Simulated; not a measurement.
# Re(0001) / 5.0 Å / 1 layer Pd(111) / 5.0 Å / Re(0001) under bias

Wanted: I(V), the biased transmission and the potential profile of Re(0001) / 5.0 Å / 1 layer Pd(111) / 5.0 Å / Re(0001).

Method: plane-wave DFT, PBE, PAW files; density and current solved under bias between two reservoirs (Landauer), atoms on ideal sites; PAW set soft_1.

## Step 1: Starting point

The cell holds 23 atoms: 22 Re and 1 Pd. Its edges and angles: a = 2.761 Å, b = 2.761 Å, c = 68.582 Å, α = 90.0°, β = 90.0°, γ = 120.0°. It derives from Re and Pd. Regions: left lead, 11 atoms (11 Re); right lead, 11 atoms (11 Re); film, 1 atom (1 Pd). Vacuum lies along c.

## Step 2: With a voltage probe of 25 meV

The density is solved on a 8×8 mesh with one point along the slab's normal, since vacuum closes the cell; the transmission takes a finer 16×16 mesh, because tunnelling weighs small parts of the zone. The current is taken at 300 K, and the energy step of 0.036 eV resolves that Fermi function; the density is filled with the wider smearing of 0.1 eV, which the coarser mesh needs. The outer part of each lead acts as a reservoir. The middle film gets a voltage probe: a level width of 0.025 eV and a Fermi level of its own, at which no net current enters it.

Input file input.yaml:

```yaml
crystal:
  lattice:
    - [2.7608, 0.0, 0.0]
    - [-1.3804, 2.3909229348, 0.0]
    - [0.0, 0.0, 68.582]
  atoms:
    - { symbol: Re, position: [0.3333333333, 0.6666666667, 0.1020675979] }
    - { symbol: Re, position: [0.6666666667, 0.3333333333, 0.1345702954] }
    - { symbol: Re, position: [0.3333333333, 0.6666666667, 0.1670729929] }
    - { symbol: Re, position: [0.6666666667, 0.3333333333, 0.1995756904] }
    - { symbol: Re, position: [0.3333333333, 0.6666666667, 0.2320783879] }
    - { symbol: Re, position: [0.6666666667, 0.3333333333, 0.2645810854] }
    - { symbol: Re, position: [0.3333333333, 0.6666666667, 0.2970837829] }
    - { symbol: Re, position: [0.6666666667, 0.3333333333, 0.3295864804] }
    - { symbol: Re, position: [0.3333333333, 0.6666666667, 0.3620891779] }
    - { symbol: Re, position: [0.6666666667, 0.3333333333, 0.3945918754] }
    - { symbol: Re, position: [0.3333333333, 0.6666666667, 0.4270945729] }
    - { symbol: Pd, position: [0.6666666667, 0.3333333333, 0.5] }
    - { symbol: Re, position: [0.3333333333, 0.6666666667, 0.5729054271] }
    - { symbol: Re, position: [0.6666666667, 0.3333333333, 0.6054081246] }
    - { symbol: Re, position: [0.3333333333, 0.6666666667, 0.6379108221] }
    - { symbol: Re, position: [0.6666666667, 0.3333333333, 0.6704135196] }
    - { symbol: Re, position: [0.3333333333, 0.6666666667, 0.7029162171] }
    - { symbol: Re, position: [0.6666666667, 0.3333333333, 0.7354189146] }
    - { symbol: Re, position: [0.3333333333, 0.6666666667, 0.7679216121] }
    - { symbol: Re, position: [0.6666666667, 0.3333333333, 0.8004243096] }
    - { symbol: Re, position: [0.3333333333, 0.6666666667, 0.8329270071] }
    - { symbol: Re, position: [0.6666666667, 0.3333333333, 0.8654297046] }
    - { symbol: Re, position: [0.3333333333, 0.6666666667, 0.8979324021] }
kpoints:
  mp_grid: { grid: [8, 8, 1] }
hamiltonian:
  xc: pbe
  pseudopotentials: { kind: paw, paw: { folder: soft_1 } }
scf:
  occupations: { method: fermi_dirac, width: 0.1 }
  max_iter: 80
output:
  current_voltage:
    leads: [[4, 6], [16, 18]]
    bias: [0.5]
    kmesh: [16, 16]
    de: 0.036
    electrode_ends: [10, 12]
    voltage_probe: { sites: [11, 11], broadening: 0.025 }
  write_potential: true
  write_density: true
  volumetric_format: npy
```

Run with:

```bash
dft run input.yaml --threads 4 --pin off --max-ram 15360MiB --backend cpu --events-out ev --progress --plain --runs-dir out
```

Numbers of over 12 decimals in the logs are rounded to 6 here.

Log:

```text
Engine: dft, aarch64-unknown-linux-gnu
Pseudopotentials: kind: paw
Pseudopotential: Re, paw, valence charge 15, recommended cutoff 420 eV (normal), soft_1/Re.paw
Pseudopotential: Pd, paw, valence charge 18, recommended cutoff 420 eV (normal), soft_1/Pd.paw
Functional definition: PBE
  parameter kappa = 0.804
  parameter beta = 0.066725
  exchange = pbe_x(kappa = kappa, mu = beta*pi^2/3)
  correlation = pbe_c(beta = beta)
Crystal: 23 atoms, lattice volume = 452.700 Å³
Basis set: ecut = 420 eV, 8827 PW (Γ)
Bands: 209, of which v1, the nominal top of the filled ones, is band 174 counted from 1 (173 counted from 0)
Symmetry: 12 space group operations
Space group: P-6m2 (ITA 187), of the structure as read, at distance tolerance 7.7e-5 Å
k-points: 10 of 64 (time reversal used)
Non-local potential: Re, projectors of the file, l = 0: 3, l = 1: 2, l = 2: 2, l = 3: 1
Non-local potential: Pd, projectors of the file, l = 0: 2, l = 1: 2, l = 2: 2, l = 3: 1
PAW form: soft (Blöchl's): semilocal exchange-correlation on the pseudo side does not see the compensation charge
PAW one-centre angular grid: Re, 590 points (default); XC on 64 Gauss nodes
PAW one-centre angular grid: Pd, 590 points (default); XC on 64 Gauss nodes
Initial wavefunctions: pseudopotential atomic-orbital guess
Functional: x = pbe(κ = 0.804, μ = 0.219515), c = pbe(β = 0.066725)
SCF iter   1: F=—  HF=-246123.608398 eV  |F-HF|=—  |Δ(HF+E_count)|=         —  Δρ=2.08e-1  dr2=7.86e3  ethr=3.10e-3  ⟨swp⟩=7.2  Hψ=8587  notcnv=0
preconditioner: auto → LDOS  [metal: Δε(μ)=0.009 eV  Ē_g=5.826 eV  σ=0.100 eV  W_gap=0.02  n_scr=56 (ndim 8)  ℏωp=22.3 eV  f_vac=0.208  D(μ)=19.93/eV (n_scr^D=198)  β→1.0]
SCF iter   2: F=—  HF=-246151.213866 eV  |F-HF|=—  |Δ(HF+E_count)|=    2.76e1  Δρ=1.90e-1  dr2=3.75e2  ethr=3.10e-3  ⟨swp⟩=6.4  Hψ=9308  notcnv=0  defer=57
SCF iter   3: F=—  HF=-246106.329716 eV  |F-HF|=—  |Δ(HF+E_count)|=    4.49e1  Δρ=8.54e-2  dr2=3.49e2  ethr=3.10e-3  ⟨swp⟩=4.5  Hψ=6554  notcnv=0  defer=71
SCF iter   4: F=—  HF=-246095.508165 eV  |F-HF|=—  |Δ(HF+E_count)|=    1.08e1  Δρ=3.04e-2  dr2=1.14e2  ethr=3.10e-3  ⟨swp⟩=3.3  Hψ=5092  notcnv=0  defer=76
SCF iter   5: F=—  HF=-246092.229324 eV  |F-HF|=—  |Δ(HF+E_count)|=    3.28e0  Δρ=2.16e-2  dr2=7.70e0  ethr=3.10e-3  ⟨swp⟩=3.0  Hψ=4444  notcnv=0  defer=73
SCF iter   6: F=—  HF=-246092.280142 eV  |F-HF|=—  |Δ(HF+E_count)|=   5.08e-2  Δρ=1.38e-2  dr2=2.71e1  ethr=2.21e-3  ⟨swp⟩=2.7  Hψ=3320  notcnv=0  defer=71  recentre
SCF iter   7: F=—  HF=-246091.934403 eV  |F-HF|=—  |Δ(HF+E_count)|=   3.46e-1  Δρ=6.09e-3  dr2=2.09e-1  ethr=2.21e-3  ⟨swp⟩=2.1  Hψ=2554  notcnv=0  defer=72
SCF iter   8: F=—  HF=-246092.173934 eV  |F-HF|=—  |Δ(HF+E_count)|=   2.40e-1  Δρ=3.30e-2  dr2=1.64e2  ethr=5.99e-5  ⟨swp⟩=3.0  Hψ=4760  notcnv=0  defer=74
SCF iter   9: F=—  HF=-246092.022336 eV  |F-HF|=—  |Δ(HF+E_count)|=   1.52e-1  Δρ=1.12e-2  dr2=1.35e1  ethr=5.99e-5  ⟨swp⟩=2.8  Hψ=4102  notcnv=0  defer=74
SCF iter  10: F=—  HF=-246091.898805 eV  |F-HF|=—  |Δ(HF+E_count)|=   1.24e-1  Δρ=1.43e-3  dr2=6.23e-3  ethr=5.99e-5  ⟨swp⟩=2.0  Hψ=3692  notcnv=0  defer=74
SCF iter  11: F=—  HF=-246091.897282 eV  |F-HF|=—  |Δ(HF+E_count)|=   1.52e-3  Δρ=5.15e-4  dr2=2.18e-3  ethr=1.79e-6  ⟨swp⟩=3.0  Hψ=4236  notcnv=0  defer=74
SCF iter  12: F=—  HF=-246091.897866 eV  |F-HF|=—  |Δ(HF+E_count)|=   5.84e-4  Δρ=1.34e-3  dr2=2.52e-1  ethr=6.26e-7  ⟨swp⟩=3.0  Hψ=4076  notcnv=0  defer=74  recentre
SCF iter  13: F=—  HF=-246091.896938 eV  |F-HF|=—  |Δ(HF+E_count)|=   9.28e-4  Δρ=1.47e-4  dr2=4.03e-3  ethr=6.26e-7  ⟨swp⟩=2.0  Hψ=2300  notcnv=0  defer=74
SCF iter  14: F=—  HF=-246091.896925 eV  |F-HF|=—  |Δ(HF+E_count)|=   1.29e-5  Δρ=1.25e-4  dr2=1.92e-3  ethr=6.26e-7  ⟨swp⟩=1.4  Hψ=2042  notcnv=0  defer=74
SCF iter  15: F=—  HF=-246091.896927 eV  |F-HF|=—  |Δ(HF+E_count)|=   2.00e-6  Δρ=3.53e-5  dr2=8.03e-5  ethr=5.51e-7  ⟨swp⟩=2.0  Hψ=2169  notcnv=0  defer=74
SCF iter  16: F=—  HF=-246091.897489 eV  |F-HF|=—  |Δ(HF+E_count)|=   5.62e-4  Δρ=4.07e-5  dr2=2.00e-4  ethr=2.31e-8  ⟨swp⟩=2.0  Hψ=3092  notcnv=0  defer=74
SCF iter  17: F=—  HF=-246091.897489 eV  |F-HF|=—  |Δ(HF+E_count)|=   4.63e-7  Δρ=2.32e-5  dr2=7.37e-5  ethr=2.31e-8  ⟨swp⟩=1.5  Hψ=2115  notcnv=0  defer=74
SCF iter  18: F=—  HF=-246091.897489 eV  |F-HF|=—  |Δ(HF+E_count)|=   2.09e-7  Δρ=9.40e-6  dr2=1.22e-5  ethr=2.12e-8  ⟨swp⟩=1.4  Hψ=2018  notcnv=0  defer=74
SCF iter  19: F=—  HF=-246091.897488 eV  |F-HF|=—  |Δ(HF+E_count)|=   5.56e-8  Δρ=1.87e-6  dr2=4.47e-7  ethr=3.50e-9  ⟨swp⟩=1.6  Hψ=2333  notcnv=0  defer=74
SCF iter  20: F=-246091.897488 eV  HF=-246091.897488 eV  |F-HF|=8.88e-9  |Δ(HF+E_count)|=   1.83e-8  Δρ=3.33e-7  dr2=9.01e-9  ethr=2.87e-11  ⟨swp⟩=9.8  Hψ=7161  notcnv=0
SCF 1 converged in 20 iterations: F = -246091.897488 eV  dr2 = 9.01e-9
  greatest PAW one-centre occupation: 1.000 electrons in one spin orbital (limit 2), on the Re atom at site 16 (counted from 0), in its partial waves of l = 0
bias +0 V, iteration  1: dr2 2.54e-1 eV, mean Fermi level 16.6211 eV
bias +0 V, iteration  2: dr2 1.59e-3 eV, mean Fermi level 16.6217 eV
bias +0 V, iteration  3: dr2 6.37e-4 eV, mean Fermi level 16.6223 eV
bias +0 V, iteration  4: dr2 8.61e-5 eV, mean Fermi level 16.6224 eV
bias +0 V, iteration  5: dr2 1.16e-5 eV, mean Fermi level 16.6225 eV
bias +0 V, iteration  6: dr2 1.13e-6 eV, mean Fermi level 16.6226 eV
bias +0 V, iteration  7: dr2 3.42e-8 eV, mean Fermi level 16.6226 eV
transmission: 144 of 1440 steps passed
transmission: 288 of 1440 steps passed
[...]
transmission: 1440 of 1440 steps passed
bias +0.5 V, iteration  1: dr2 6.87e2 eV, mean Fermi level 16.6344 eV
bias +0.5 V, iteration  2: dr2 5.40e1 eV, mean Fermi level 16.6235 eV
bias +0.5 V, iteration  3: dr2 2.74e0 eV, mean Fermi level 16.6246 eV
bias +0.5 V, iteration  4: dr2 1.77e-2 eV, mean Fermi level 16.6245 eV
bias +0.5 V, iteration  5: dr2 4.23e-4 eV, mean Fermi level 16.6247 eV
bias +0.5 V, iteration  6: dr2 3.37e-5 eV, mean Fermi level 16.6245 eV
bias +0.5 V, iteration  7: dr2 6.20e-6 eV, mean Fermi level 16.6246 eV
bias +0.5 V, iteration  8: dr2 3.46e-7 eV, mean Fermi level 16.6246 eV
bias +0.5 V, iteration  9: dr2 2.48e-8 eV, mean Fermi level 16.6246 eV
transmission: 144 of 1440 steps passed
transmission: 288 of 1440 steps passed
[...]
transmission: 1440 of 1440 steps passed
bias +0.5 V, iteration  1: dr2 2.01e1 eV, mean Fermi level 16.6493 eV
bias +0.5 V, iteration  2: dr2 2.31e-1 eV, mean Fermi level 16.6369 eV
bias +0.5 V, iteration  3: dr2 1.95e-2 eV, mean Fermi level 16.6365 eV
bias +0.5 V, iteration  4: dr2 4.80e-3 eV, mean Fermi level 16.6364 eV
bias +0.5 V, iteration  5: dr2 3.97e-4 eV, mean Fermi level 16.6368 eV
bias +0.5 V, iteration  6: dr2 1.01e-4 eV, mean Fermi level 16.6366 eV
bias +0.5 V, iteration  7: dr2 3.21e-6 eV, mean Fermi level 16.6366 eV
bias +0.5 V, iteration  8: dr2 6.44e-7 eV, mean Fermi level 16.6366 eV
bias +0.5 V, iteration  9: dr2 4.08e-8 eV, mean Fermi level 16.6366 eV
transmission: 144 of 1440 steps passed
transmission: 288 of 1440 steps passed
[...]
transmission: 1440 of 1440 steps passed
bias +0.5 V, iteration  1: dr2 1.65e0 eV, mean Fermi level 16.6295 eV
bias +0.5 V, iteration  2: dr2 5.74e-1 eV, mean Fermi level 16.6331 eV
bias +0.5 V, iteration  3: dr2 4.82e-3 eV, mean Fermi level 16.6316 eV
bias +0.5 V, iteration  4: dr2 1.25e-3 eV, mean Fermi level 16.6313 eV
bias +0.5 V, iteration  5: dr2 1.30e-4 eV, mean Fermi level 16.6309 eV
bias +0.5 V, iteration  6: dr2 1.79e-5 eV, mean Fermi level 16.6310 eV
bias +0.5 V, iteration  7: dr2 1.66e-7 eV, mean Fermi level 16.6311 eV
bias +0.5 V, iteration  8: dr2 9.52e-8 eV, mean Fermi level 16.6310 eV
transmission: 144 of 1440 steps passed
transmission: 288 of 1440 steps passed
[...]
transmission: 1440 of 1440 steps passed
bias +0.5 V, iteration  1: dr2 2.38e-2 eV, mean Fermi level 16.6319 eV
bias +0.5 V, iteration  2: dr2 2.21e-3 eV, mean Fermi level 16.6315 eV
bias +0.5 V, iteration  3: dr2 2.11e-5 eV, mean Fermi level 16.6316 eV
bias +0.5 V, iteration  4: dr2 2.38e-6 eV, mean Fermi level 16.6316 eV
bias +0.5 V, iteration  5: dr2 4.41e-7 eV, mean Fermi level 16.6316 eV
bias +0.5 V, iteration  6: dr2 4.78e-8 eV, mean Fermi level 16.6316 eV
transmission: 144 of 1440 steps passed
transmission: 288 of 1440 steps passed
[...]
transmission: 1440 of 1440 steps passed
WARN: The output density's exchange-correlation potential varies sharply where the density is thin. Do not read a vacuum level from v_tot or v_xc, or from such a field of the output density. On a cell that repeats whose density bears no net charge and no dipole along the vacuum's axis use v_es (v_loc + v_h of the components); under efield.dipole_correction with no amplitude use v_es + v_field, which holds any externa [...]
SCF converged after 20 iterations
Free energy (F): -246091.897488 eV
Harris-Foulkes:  -246091.897488 eV  (|F-HF|=8.88e-9)
Internal energy: -246091.141162 eV  (E = F + TS)
E sigma→0 (E₀):  -246091.519325 eV
Entropy (-TS):   -0.756327 eV (-32.884 meV/atom)
Fermi energy:    16.614960 eV
--- Per-component energies (eV) ---
  E_band       = -4184.868852
  E_kinetic    = 11938.633000
  E_local      = -431613.730786  (includes V_loc(G=0)·N_el)
  E_nonlocal   = 2138.150852
  E_hartree    = 211829.522122
  E_xc         = -7973.448839
  E_vxc        = -6544.533020  (∫ρ·V_xc dr)
  E_paw        = -195313.026849  (= ΣΔE_a)
  E_vpaw       = -3762.421168  (= ΣTr[D̂ρ^β])
  E_aug_tail   = 0.001353  (compensation charges beyond the density's cutoff)
  E_ewald      = 162902.757985
  E_smearing   = -0.756327  (= −TS)
  E_closure    = 0.000000  (closes the sum)
  Σ components = -246091.897488   (vs F -246091.897488, Δ=0.00e0)
--- Band table (eV; the first three rows and the last of 10) ---
  k-point 0: bands = [... 170 lower, 15.6661, 15.6860, 15.6860, 15.6860, 15.6860, 15.7628, 15.8222, 15.8222, ... 31 higher]
  k-point 1: bands = [... 170 lower, 15.6955, 15.7349, 15.8279, 15.8360, 15.8360, 15.8538, 15.9486, 16.0171, ... 31 higher]
  k-point 2: bands = [... 170 lower, 16.1335, 16.2202, 16.2202, 16.4203, 16.4984, 16.4984, 16.7945, 16.7945, ... 31 higher]
  k-point 9: bands = [... 170 lower, 16.4678, 16.5644, 16.5645, 16.7682, 16.7682, 17.1478, 17.1478, 17.7411, ... 31 higher]
--- Current–voltage curve ---
  leads      : [4, 6] from 7.00 to 29.29 and [16, 18] from 39.29 to 61.58 Å, reservoirs outside 21.19 and 47.40
  electrodes : end at 29.29 and 39.29 Å
  density    : 316 bands, filled at a thermal energy of 1.000e-1 eV; current at 300 K
  bias (V)   current (A)   every other point   every other energy   edges, levels   drop (V)   electrons moved   misfit (meV)   iterations
        +0      0.0000e0            0.0000e0             0.0000e0        0.0000e0     +0.000            0.00e0          104.4   7
      +0.5     4.8829e-7           4.7229e-7            4.9454e-7       1.9154e-7     +0.490           3.91e-3          104.9   32
  At 0 V the conductance is 2.6515e-6 S, 4.0170e13 S/m².
```

The job ended after 19 min (4 threads of Arm Neoverse V1, shared host; peak memory 3.6 GiB; 54 min of CPU time).

In the SCF lines HF is the Harris–Foulkes energy and dr2 the Hartree energy of the density residual, in eV; the loop may stop once dr2 is under the threshold and the program's other checks hold. Hψ counts applications of the Hamiltonian.

This step gave:

- free energy: -246091.8975 eV
- energy at zero smearing: -246091.5193 eV
- Fermi energy: 16.61 eV
- conductance at 0 V: 4.02e13 S/m²
- conductance at 0 V per cell: 0.03422 G₀
- current at 0.5 V: 4.88e-7 A
- voltage drop at 0.5 V: 0.4900 V
- cell area: 6.601 Å²
- I/V at the lowest positive bias, per cell: 0.01260 G₀

Cell area 6.601 Å². Current through one cell, I against bias:

| bias (V) | current through one cell, I (nA) |
| --- | --- |
| 0.000 | 0 |
| 0.500 | 488 |

Curves for up to five of the biases; the window between the two Fermi levels is ±V/2. The transmission per spin, zone mean by energy, zero at the mean Fermi level; read off at these points:

| energy (eV) | 0 V | 0.5 V |
| --- | --- | --- |
| -0.540 | - | 0.0310 |
| -0.504 | - | 0.0215 |
| -0.468 | - | 0.0121 |
| -0.432 | - | 0.0121 |
| -0.396 | - | 0.0102 |
| -0.360 | - | 0.00413 |
| -0.324 | - | 0.00473 |
| -0.288 | 0.0610 | 0.00637 |
| -0.252 | 0.0579 | 0.0189 |
| -0.216 | 0.0371 | 0.0258 |
| -0.180 | 0.0227 | 0.00970 |
| -0.144 | 0.0145 | 0.00960 |
| -0.108 | 0.0141 | 0.00519 |
| -0.072 | 0.0261 | 0.00443 |
| -0.036 | 0.0561 | 0.00431 |
| 0.000 | 0.0438 | 0.00845 |
| 0.036 | 0.0240 | 0.0111 |
| 0.072 | 0.00662 | 0.0109 |
| 0.108 | 0.00572 | 0.00609 |
| 0.144 | 0.0131 | 0.00497 |
| 0.180 | 0.00560 | 0.00661 |
| 0.216 | 0.00648 | 0.0216 |
| 0.252 | 0.0169 | 0.00557 |
| 0.288 | 0.0295 | 0.00669 |
| 0.324 | - | 0.00571 |
| 0.360 | - | 0.00409 |
| 0.396 | - | 0.00228 |
| 0.432 | - | 0.00178 |
| 0.468 | - | 0.00180 |
| 0.504 | - | 0.00368 |
| 0.540 | - | 0.00435 |

Open channels of the leads at 0 V, zone mean against energy, zero at the Fermi level:

| energy (eV) | channels left | channels right |
| --- | --- | --- |
| -0.288 | 1.40 | 1.40 |
| -0.252 | 1.38 | 1.38 |
| -0.216 | 1.47 | 1.47 |
| -0.180 | 1.42 | 1.42 |
| -0.144 | 1.45 | 1.45 |
| -0.108 | 1.33 | 1.33 |
| -0.072 | 1.26 | 1.26 |
| -0.036 | 1.26 | 1.26 |
| 0.000 | 1.23 | 1.23 |
| 0.036 | 1.28 | 1.28 |
| 0.072 | 1.30 | 1.30 |
| 0.108 | 1.21 | 1.21 |
| 0.144 | 1.21 | 1.21 |
| 0.180 | 1.21 | 1.21 |
| 0.216 | 1.22 | 1.22 |
| 0.252 | 1.29 | 1.29 |
| 0.288 | 1.29 | 1.29 |

Table of Hartree potential energy less that at 0 V, planar mean, 0.5 V by z:

z (Å), Hartree potential energy less that at 0 V, planar mean, 0.5 V (eV) and a bar from the least value:
```
        2      0.105 #####################
        4      0.201 ##########################
        6      0.260 ##############################
        8      0.259 ##############################
       10      0.259 ##############################
       12      0.259 ##############################
       14      0.259 ##############################
       16      0.258 ##############################
       18      0.256 ##############################
       20      0.255 ##############################
       22      0.253 ##############################
       24      0.253 ##############################
       26      0.252 ##############################
       28      0.252 ##############################
       30      0.258 ##############################
       32      0.023 ################
       34     -0.126 #######
       36     -0.123 #######
       38     -0.219 #
       40     -0.233 #
       42     -0.233 
       44     -0.236 
       46     -0.236 
       48     -0.238 
       50     -0.238 
       52     -0.239 
       54     -0.240 
       56     -0.241 
       58     -0.241 
       60     -0.241 
       62     -0.241 
       64     -0.209 ##
       66     -0.118 #######
       68     -0.021 #############
```

The biased cycles converged, and the potential of a lead differs from one period to the next by at most 105 meV, more than the few hundredths of an eV wanted.

By hand: at 0.5 V the transmission averages 0.00991 per spin between −V/2 and V/2, so I ≈ G0 T V = 7.748×10⁻⁵ S × 0.00991 × 0.5 V = 3.8e-7 A, against 4.9e-7 A from the program's sum. The listed transmission is the coherent part alone; the rest of the current passes by way of the voltage probe.

(Continued in part 2 of 2.)

[Logs are printed without paths, hosts, clocks, repeated set-up lines and the standing remarks that a program may print on its own settings, such as how far it seeks lower states.]

[Hosts, paths, dates, database ids (printed as entryN), source tags and the programs' standing remarks are cut or masked in the printed files.]
